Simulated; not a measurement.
# In2O (model cell, started as cuprite): following an unstable mode, part 2 of 2

Which phase does In2O (model cell, started as cuprite) fall into along its unstable mode, and how much energy does it gain?

DFT PBEsol, scalar-relativistic, plane waves, PAW.

So far, highest frequency on the path or at a solved wavevector (cm⁻¹): step 2 (phonons on a q mesh) 348. Also lowest frequency on the path (cm⁻¹): step 2 -209.

The structure was built from a prototype and need not be the compound's stable phase.

### 5. Energy along the mode, all amplitudes (two of the runs are shown above)

An imaginary frequency means negative curvature, so the energy should fall and then rise again as anharmonic terms take over.

Numbers from this step:

```
depth at the lowest point sampled  : 10.35 meV/atom
largest atomic shift at that point : 0.22 Å
```

Table of energy from the parent by largest atomic shift:

| largest atomic shift (Å) | energy from the parent (meV/atom) |
| --- | --- |
| 0.000 | 0 |
| 0.040 | -0.672 |
| 0.080 | -2.52 |
| 0.140 | -6.39 |
| 0.220 | -10.3 |
| 0.320 | -7.10 |
| 0.450 | 20.0 |

Displacement at unit largest shift by atom:

| atom | x (Å) | y (Å) | z (Å) | size |
| --- | --- | --- | --- | --- |
| O1 | 0.00 | 1.00 | 0.00 | 1.00 |
| O2 | 0.00 | -1.00 | 0.00 | 1.00 |
| O3 | -1.00 | 0.00 | 0.00 | 1.00 |
| O4 | 1.00 | 0.00 | 0.00 | 1.00 |
| In5 | 0.04 | -0.04 | 0.00 | 0.05 |
| In6 | -0.04 | 0.04 | 0.00 | 0.05 |
| In7 | 0.04 | -0.04 | 0.00 | 0.05 |
| In8 | -0.04 | 0.04 | 0.00 | 0.05 |
| In9 | 0.04 | 0.04 | 0.00 | 0.05 |
| In10 | -0.04 | -0.04 | 0.00 | 0.05 |
| In11 | 0.04 | 0.04 | 0.00 | 0.05 |
| In12 | -0.04 | -0.04 | 0.00 | 0.05 |

The lowest of the steps tried is at 0.22 Å, 10.3 meV/atom below the parent; the bottom of the well need not coincide with a step.

### 6. Relaxing from the distorted cell

Starting from the lowest point found, all atoms and the cell are let go, so that strain and other modes of the same symmetry can join in.

The input, input.yaml:

```yaml
crystal:
  lattice:
    - [5.0239327562, 0.0, 0.0]
    - [0.0, 5.0239327562, 0.0]
    - [0.0, 0.0, 10.0478655124]
  atoms:
    - { symbol: O, position: [0.0, 0.043790395, 0.0] }
    - { symbol: O, position: [0.0, -0.043790395, 0.5] }
    - { symbol: O, position: [0.456209605, 0.5, 0.25] }
    - { symbol: O, position: [0.543790395, 0.5, 0.75] }
    - { symbol: In, position: [0.2516277097, 0.2483722903, 0.125] }
    - { symbol: In, position: [0.2483722903, 0.2516277097, 0.625] }
    - { symbol: In, position: [0.7516277097, 0.7483722903, 0.125] }
    - { symbol: In, position: [0.7483722903, 0.7516277097, 0.625] }
    - { symbol: In, position: [0.7516277097, 0.2516277097, 0.375] }
    - { symbol: In, position: [0.7483722903, 0.2483722903, 0.875] }
    - { symbol: In, position: [0.2516277097, 0.7516277097, 0.375] }
    - { symbol: In, position: [0.2483722903, 0.7483722903, 0.875] }
kpoints:
  mp_grid: { grid: [8, 8, 4] }
hamiltonian:
  xc: pbesol
scf:
  occupations: { method: methfessel_paxton, width: 0.2 }
output:
  forces: true
  stress: true
  eigenvalues: true
relax:
  adjacent_minimum: "off"
  f_tol: 0.002
  max_steps: 120
  cell: { stress_tol: 0.03 }
```

Command:

```console
$ dft run input.yaml --threads 8 --pin off --max-ram 14336MiB --backend cpu --events-out ev --progress --plain --runs-dir out
```

Numbers of over 12 decimals in the logs are rounded to 6 here.

Log:

```text
[...]
Crystal: 12 atoms, lattice volume = 253.607 Å³
Basis set: ecut = 420 eV, 5013 PW (Γ), exchange–correlation on 72×72×144 points (8 copies of the dense FFT grid, shifted against one another)
Bands: 77, of which v1, the nominal top of the filled ones, is band 64 counted from 1 (63 counted from 0)
Symmetry: 8 space group operations
[...]
k-points: 45 of 256 (time reversal used)
[...]
SCF iter   1: F=—  HF=-46440.365118 eV  |F-HF|=—  |Δ(HF+E_count)|=         —  Δρ=1.24e-2  dr2=3.25e-1  ethr=1.77e-3  ⟨swp⟩=7.1  Hψ=12844  notcnv=0
[...]
SCF iter   8: F=-46440.290193 eV  HF=-46440.290193 eV  |F-HF|=7.86e-9  |Δ(HF+E_count)|=   3.87e-9  S|Δr|=    0.00e0  Δρ=2.14e-6  dr2=1.21e-8  ethr=7.81e-11  ⟨swp⟩=10.1  Hψ=14328  notcnv=0
SCF 1 converged in 8 iterations: F = -46440.290193 eV  dr2 = 1.21e-8
[...]
relax step   1: F+E_penalty+E_count = -46440.29019334 eV  Δ(F+E_penalty+E_count) = +0.000e0 eV  max|allowed force component| = 2.638e-1 eV/Å  Δτ_max = 0.0000 Å  P = +1.295 GPa  Ω = 253.607 Å³  (8 SCF iters, dr2 threshold 1.00e-7 eV, accepted)
Crystal: 12 atoms, lattice volume = 256.831 Å³
Basis set: ecut = 420 eV, 5045 PW (Γ), exchange–correlation on 72×72×144 points (8 copies of the dense FFT grid, shifted against one another)
[...]
SCF iter   6: F=-46440.488048 eV  HF=-46440.488048 eV  |F-HF|=3.40e-7  |Δ(HF+E_count)|=   1.02e-6  S|Δr|=    0.00e0  Δρ=1.38e-5  dr2=8.15e-7  ethr=9.37e-10  ⟨swp⟩=8.5  Hψ=14724  notcnv=0
SCF 2 converged in 6 iterations: F = -46440.488048 eV  dr2 = 8.15e-7
[...]
relax step   2: F+E_penalty+E_count = -46440.48804756 eV  Δ(F+E_penalty+E_count) = -1.979e-1 eV  max|allowed force component| = 3.288e-1 eV/Å  Δτ_max = 0.1063 Å  P = +0.325 GPa  Ω = 256.831 Å³  energy of the carried Pulay correction = -4.928e-3 eV  (6 SCF iters, dr2 threshold 1.20e-6 eV, accepted)
Crystal: 12 atoms, lattice volume = 254.574 Å³
[...]
SCF iter   7: F=-46440.794656 eV  HF=-46440.794657 eV  |F-HF|=1.14e-7  |Δ(HF+E_count)|=   5.17e-8  S|Δr|=    0.00e0  Δρ=7.43e-6  dr2=2.42e-7  ethr=9.37e-10  ⟨swp⟩=7.7  Hψ=13812  notcnv=0
SCF 3 converged in 7 iterations: F = -46440.794656 eV  dr2 = 2.42e-7
relax step   3: F+E_penalty+E_count = -46440.79465644 eV  Δ(F+E_penalty+E_count) = -3.066e-1 eV  max|allowed force component| = 4.690e-1 eV/Å  Δτ_max = 0.1433 Å  P = +0.706 GPa  Ω = 254.574 Å³  energy of the carried Pulay correction = -1.485e-3 eV  (7 SCF iters, dr2 threshold 1.20e-6 eV, accepted)
[... from here on, the SCF cycles and remarks between the steps are left out ...]
relax step   4: F+E_penalty+E_count = -46441.09771680 eV  Δ(F+E_penalty+E_count) = -3.031e-1 eV  max|allowed force component| = 5.144e-1 eV/Å  Δτ_max = 0.1259 Å  P = +1.006 GPa  Ω = 252.927 Å³  energy of the carried Pulay correction = +1.048e-3 eV  (6 SCF iters, dr2 threshold 1.20e-6 eV, accepted)
relax step   5: F+E_penalty+E_count = -46441.54839796 eV  Δ(F+E_penalty+E_count) = -4.507e-1 eV  max|allowed force component| = 2.761e-1 eV/Å  Δτ_max = 0.1953 Å  P = -0.698 GPa  Ω = 258.222 Å³  energy of the carried Pulay correction = -7.035e-3 eV  (7 SCF iters, dr2 threshold 1.20e-6 eV, accepted)
relax step   6: F+E_penalty+E_count = -46441.71840010 eV  Δ(F+E_penalty+E_count) = -1.700e-1 eV  max|allowed force component| = 2.319e-2 eV/Å  Δτ_max = 0.1437 Å  P = -0.164 GPa  Ω = 256.841 Å³  energy of the carried Pulay correction = -4.943e-3 eV  (6 SCF iters, dr2 threshold 1.20e-6 eV, accepted)
relax step   7: F+E_penalty+E_count = -46441.74258853 eV  Δ(F+E_penalty+E_count) = -2.419e-2 eV  max|allowed force component| = 9.243e-2 eV/Å  Δτ_max = 0.0371 Å  P = +0.087 GPa  Ω = 255.185 Å³  energy of the carried Pulay correction = -2.420e-3 eV  (6 SCF iters, dr2 threshold 1.20e-6 eV, accepted)
relax step   8: F+E_penalty+E_count = -46441.75367063 eV  Δ(F+E_penalty+E_count) = -1.108e-2 eV  max|allowed force component| = 3.746e-2 eV/Å  Δτ_max = 0.0287 Å  P = +0.102 GPa  Ω = 256.078 Å³  energy of the carried Pulay correction = -3.783e-3 eV  (6 SCF iters, dr2 threshold 5.34e-7 eV, accepted)
relax step   9: F+E_penalty+E_count = -46441.75676418 eV  Δ(F+E_penalty+E_count) = -3.094e-3 eV  max|allowed force component| = 5.503e-3 eV/Å  Δτ_max = 0.0249 Å  P = +0.005 GPa  Ω = 256.000 Å³  energy of the carried Pulay correction = -3.664e-3 eV  (7 SCF iters, dr2 threshold 8.77e-8 eV, accepted)
relax step  10: F+E_penalty+E_count = -46441.75652421 eV  Δ(F+E_penalty+E_count) = +2.400e-4 eV  max|allowed force component| = 7.190e-4 eV/Å  Δτ_max = 0.0064 Å  P = -0.022 GPa  Ω = 256.268 Å³  energy of the carried Pulay correction = -4.071e-3 eV  (7 SCF iters, dr2 threshold 1.89e-9 eV, accepted)
relax step  11: F+E_penalty+E_count = -46441.80348857 eV  Δ(F+E_penalty+E_count) = -4.696e-2 eV  max|allowed force component| = 2.242e-3 eV/Å  Δτ_max = 0.0000 Å  P = +0.199 GPa  Ω = 256.268 Å³  stress off target by 3.61e-1 GPa  SCF on the basis re-selected at this cell (its energy is not comparable with the rows above)  (7 SCF iters)
relax step  12: F+E_penalty+E_count = -46441.81024723 eV  Δ(F+E_penalty+E_count) = -6.759e-3 eV  max|allowed force component| = 2.676e-3 eV/Å  Δτ_max = 0.0078 Å  P = +0.021 GPa  Ω = 257.145 Å³  energy of the carried Pulay correction = -1.406e-3 eV  (5 SCF iters, dr2 threshold 3.25e-7 eV, accepted)
relax step  13: F+E_penalty+E_count = -46441.81063480 eV  Δ(F+E_penalty+E_count) = -3.876e-4 eV  max|allowed force component| = 1.975e-3 eV/Å  Δτ_max = 0.0049 Å  P = +0.030 GPa  Ω = 257.183 Å³  energy of the carried Pulay correction = -1.482e-3 eV  (6 SCF iters, dr2 threshold 7.85e-9 eV, accepted)
relax step  14: F+E_penalty+E_count = -46441.81023436 eV  Δ(F+E_penalty+E_count) = +4.004e-4 eV  max|allowed force component| = 2.587e-3 eV/Å  Δτ_max = 0.0020 Å  P = -0.036 GPa  Ω = 257.438 Å³  energy of the carried Pulay correction = -1.882e-3 eV  (6 SCF iters, dr2 threshold 2.80e-9 eV, rejected (line search))
relax step  15: F+E_penalty+E_count = -46441.81048392 eV  Δ(F+E_penalty+E_count) = +1.509e-4 eV  max|allowed force component| = 7.172e-4 eV/Å  Δτ_max = 0.0009 Å  P = +0.001 GPa  Ω = 257.293 Å³  energy of the carried Pulay correction = -1.654e-3 eV  (7 SCF iters, accepted)
relax step  16: F+E_penalty+E_count = -46441.81343738 eV  Δ(F+E_penalty+E_count) = -2.953e-3 eV  max|allowed force component| = 8.095e-4 eV/Å  Δτ_max = 0.0000 Å  P = +0.010 GPa  Ω = 257.293 Å³  stress off target by 4.78e-2 GPa  SCF on the basis re-selected at this cell (its energy is not comparable with the rows above)  (6 SCF iters)
relax step  17: F+E_penalty+E_count = -46441.81368280 eV  Δ(F+E_penalty+E_count) = -2.454e-4 eV  max|allowed force component| = 1.625e-4 eV/Å  Δτ_max = 0.0012 Å  P = +0.002 GPa  Ω = 257.319 Å³  energy of the carried Pulay correction = -4.407e-5 eV  (6 SCF iters, dr2 threshold 5.71e-9 eV, accepted)
[...]
SCF iter   5: F=-46441.813808 eV  HF=-46441.813808 eV  |F-HF|=0.00e0  |Δ(HF+E_count)|=  2.91e-11  S|Δr|=    0.00e0  Δρ=6.03e-8  dr2=1.87e-11  ethr=1.00e-12  ⟨swp⟩=4.0  Hψ=10359  notcnv=0
SCF 18 converged in 5 iterations: F = -46441.813808 eV  dr2 = 1.87e-11
relax step  18: F+E_penalty+E_count = -46441.81380838 eV  Δ(F+E_penalty+E_count) = -1.256e-4 eV  max|allowed force component| = 1.619e-4 eV/Å  Δτ_max = 0.0000 Å  P = +0.002 GPa  Ω = 257.319 Å³  stress off target by 1.62e-2 GPa  SCF on the basis re-selected at this cell (its energy is not comparable with the rows above)  (5 SCF iters)
[...]
SCF converged after 5 iterations
[...]
Free energy (F): -46441.813808 eV
[...]
Internal energy: -46441.808338 eV  (E = F + TS)
E sigma→0 (E₀):  -46441.812441 eV
Entropy (-TS):   -0.005470 eV (-0.456 meV/atom)
Fermi energy:    8.493199 eV
[...]
--- Forces (eV/Å), atoms counted from 1 ---
  atom   1  O     -0.00000000    -0.00003389    -0.00000000
  atom   2  O      0.00000000     0.00003389    -0.00000000
  atom   3  O      0.00003389     0.00000000     0.00000000
  atom   4  O     -0.00003389    -0.00000000    -0.00000000
  atom   5  In    -0.00016191     0.00016191     0.00000000
  atom   6  In    -0.00010318     0.00010318    -0.00000000
  atom   7  In     0.00010318    -0.00010318    -0.00000000
  atom   8  In     0.00016191    -0.00016191     0.00000000
  atom   9  In     0.00010318     0.00010318     0.00000000
  atom  10  In     0.00016191     0.00016191    -0.00000000
  atom  11  In    -0.00016191    -0.00016191    -0.00000000
  atom  12  In    -0.00010318    -0.00010318     0.00000000
  max |Σ_I F_I| component: 6.14e-17 eV/Å
--- Stress (GPa, compression-positive) ---
        0.011137      -0.000000       0.000000
       -0.000000       0.011137      -0.000000
        0.000000       0.000000      -0.016197
  P = ⅓ Tr σ = 0.0020 GPa (0.020 kbar)
--- Band table (eV; the first three rows and the last of 45) ---
  k-point 0: bands = [... 60 lower, 7.2173, 7.2173, 7.6993, 7.8681, 9.4032, 9.5243, 10.0011, 10.0011, ... 9 higher]
  k-point 1: bands = [... 60 lower, 6.9288, 7.4212, 7.8346, 8.2015, 9.4780, 9.8160, 9.8309, 10.3069, ... 9 higher]
  k-point 2: bands = [... 60 lower, 7.2098, 7.2098, 8.2319, 8.2319, 9.6527, 9.6527, 10.4711, 10.4711, ... 9 higher]
  k-point 44: bands = [... 60 lower, 7.3836, 7.3836, 7.6310, 7.6310, 8.2923, 8.2923, 10.2052, 10.2052, ... 9 higher]
--- Relaxed structure (15 steps of the walk, 14 accepted, 3 SCFs on fresh bases) ---
  F+E_penalty+E_count = -46441.81380838 eV   max|allowed force component| = 1.619e-4 eV/Å   (the final SCF, on the basis selected at the relaxed cell)
  cell:  # Å, volume = 257.3186 Å³
    - [5.413233, 0, 0.0]
    - [0, 5.413233, 0]
    - [0.0, 0, 8.781279]
  atoms:
    - { symbol: O, position: [-4.6443564008502e-19, 0.110991, 0] }
    - { symbol: O, position: [-4.6443564008502025e-19, -0.110991, 0.5] }
    - { symbol: O, position: [0.389009, 0.500000, 0.25] }
    - { symbol: O, position: [0.610991, 0.500000, 0.750000] }
    - { symbol: In, position: [0.321117, 0.178883, 0.125] }
    - { symbol: In, position: [0.223915, 0.276085, 0.625] }
    - { symbol: In, position: [0.776085, 0.723915, 0.125] }
    - { symbol: In, position: [0.678883, 0.821117, 0.625] }
    - { symbol: In, position: [0.776085, 0.276085, 0.375000] }
    - { symbol: In, position: [0.678883, 0.178883, 0.875000] }
    - { symbol: In, position: [0.321117, 0.821117, 0.375000] }
    - { symbol: In, position: [0.223915, 0.723915, 0.875000] }
```

The job ended after 2.1 min (8 threads of Intel Xeon Platinum 8488C (Sapphire Rapids), shared host; peak memory 1.6 GiB).

The steps of the relaxation:

| step | energy less that of the first step (eV) | largest force component (eV/Å) | pressure (GPa) | volume (Å³) |
| --- | --- | --- | --- | --- |
| 1 | 0.0000 | 0.2638 | 1.29 | 253.61 |
| 2 | -0.1979 | 0.3288 | 0.33 | 256.83 |
| 3 | -0.5045 | 0.4690 | 0.71 | 254.57 |
| 4 | -0.8075 | 0.5144 | 1.01 | 252.93 |
| 5 | -1.2582 | 0.2761 | -0.70 | 258.22 |
| 6 | -1.4282 | 0.0232 | -0.16 | 256.84 |
| 7 | -1.4524 | 0.0924 | 0.09 | 255.19 |
| 8 | -1.4635 | 0.0375 | 0.10 | 256.08 |
| 9 | -1.4666 | 0.0055 | 0.00 | 256.00 |
| 10 | -1.4663 | 0.0007 | -0.02 | 256.27 |
| 11* | -1.5133 | 0.0022 | 0.20 | 256.27 |
| 12 | -1.5201 | 0.0027 | 0.02 | 257.14 |
| 13 | -1.5204 | 0.0020 | 0.03 | 257.18 |
| 14 | -1.5200 | 0.0026 | -0.04 | 257.44 |
| 15 | -1.5203 | 0.0007 | 0.00 | 257.29 |
| 16* | -1.5232 | 0.0008 | 0.01 | 257.29 |
| 17 | -1.5235 | 0.0002 | 0.00 | 257.32 |
| 18* | -1.5236 | 0.0002 | 0.00 | 257.32 |

Relaxation steps marked * repeat the geometry before them on a plane-wave basis chosen anew for their cell, so energy and pressure can jump there. Relaxation step 14 was tried and not accepted.

Forces are held to the 8 operations that the run works with; a distortion that breaks them can't arise in this run.

| cell as run | before | after | change |
| --- | --- | --- | --- |
| a (Å) | 5.024 | 5.413 | +7.7 % |
| b (Å) | 5.024 | 5.413 | +7.7 % |
| c (Å) | 10.048 | 8.781 | -12.6 % |
| volume (Å³/atom) | 21.13 | 21.44 | +1.5 % |

The atoms that moved most (Å, as changes of fractional coordinates times the final cell):

| atom | dx | dy | dz | length |
| --- | --- | --- | --- | --- |
| In8 | -0.376 | 0.376 | 0.000 | 0.532 |
| In11 | 0.376 | 0.376 | 0.000 | 0.532 |
| In10 | -0.376 | -0.376 | 0.000 | 0.532 |
| In5 | 0.376 | -0.376 | 0.000 | 0.532 |
| O1 | 0.000 | 0.364 | 0.000 | 0.364 |
| O3 | -0.364 | 0.000 | 0.000 | 0.364 |
| O4 | 0.364 | 0.000 | 0.000 | 0.364 |
| O2 | 0.000 | -0.364 | 0.000 | 0.364 |

The relaxed structure:

```
O In
1.0
     5.41323    0.00000    0.00000
     0.00000    5.41323    0.00000
     0.00000    0.00000    8.78128
O In
4 8
Direct
  0.00000 0.11099 0.00000
  0.00000 0.88901 0.50000
  0.38901 0.50000 0.25000
  0.61099 0.50000 0.75000
  0.32112 0.17888 0.12500
  0.22391 0.27609 0.62500
  0.77609 0.72391 0.12500
  0.67888 0.82112 0.62500
  0.77609 0.27609 0.37500
  0.67888 0.17888 0.87500
  0.32112 0.82112 0.37500
  0.22391 0.72391 0.87500
```

Numbers from this step:

```yaml
pressure: 0.002026 GPa
volume_per_atom: 21.44 Å³
```

The distorted start has space group P4_122; the relaxation ends in P4_122.

### 7. What came out

```
unstable mode of the parent                                                      : q = (0, 0, -0.5), 209i cm⁻¹
depth at the lowest point sampled                                                : 10.3 meV/atom
largest atomic shift at that point                                               : 0.22 Å
space group reached (within 0.01 Å)                                              : P4_122
energy gained over the parent (first relaxation, on the mesh of the frozen mode) : 137 meV/atom
volume per atom, phase reached                                                   : 21.4 Å³
```

In words: Along this mode the structure falls into P4_122, 137 meV/atom below the parent. At the parent's cell the well is 10.35 meV/atom deep on the steps tried, with its lowest point at a shift of 0.22 Å. Relaxing atoms and cell changes the gain by +126.81 meV/atom against the lowest step (energies at zero smearing). Most of the total comes from this relaxation. The modes of the phase reached were not computed on this path. Of the 6 patterns followed to their end from this parent, this one ends 252 meV/atom above the lowest, Pmma. Each path keeps the symmetry of its pattern, so a lower phase may lie along a pattern not tried. With no gap, or one that is small against the smearing, the frequencies hang on the k mesh and the smearing, most of all near Kohn anomalies. A phonon run warned that its eigensolver left some bands unconverged in a pass. The starting cell was built on a prototype and not taken from a measurement, so the phase need not exist.

[Logs are printed without paths, hosts, clocks, repeated set-up lines and the standing remarks that a program may print on its own settings, such as how far it seeks lower states.]

[Hosts, paths, dates, database ids (printed as entryN), source tags and the programs' standing remarks are cut or masked in the printed files.]
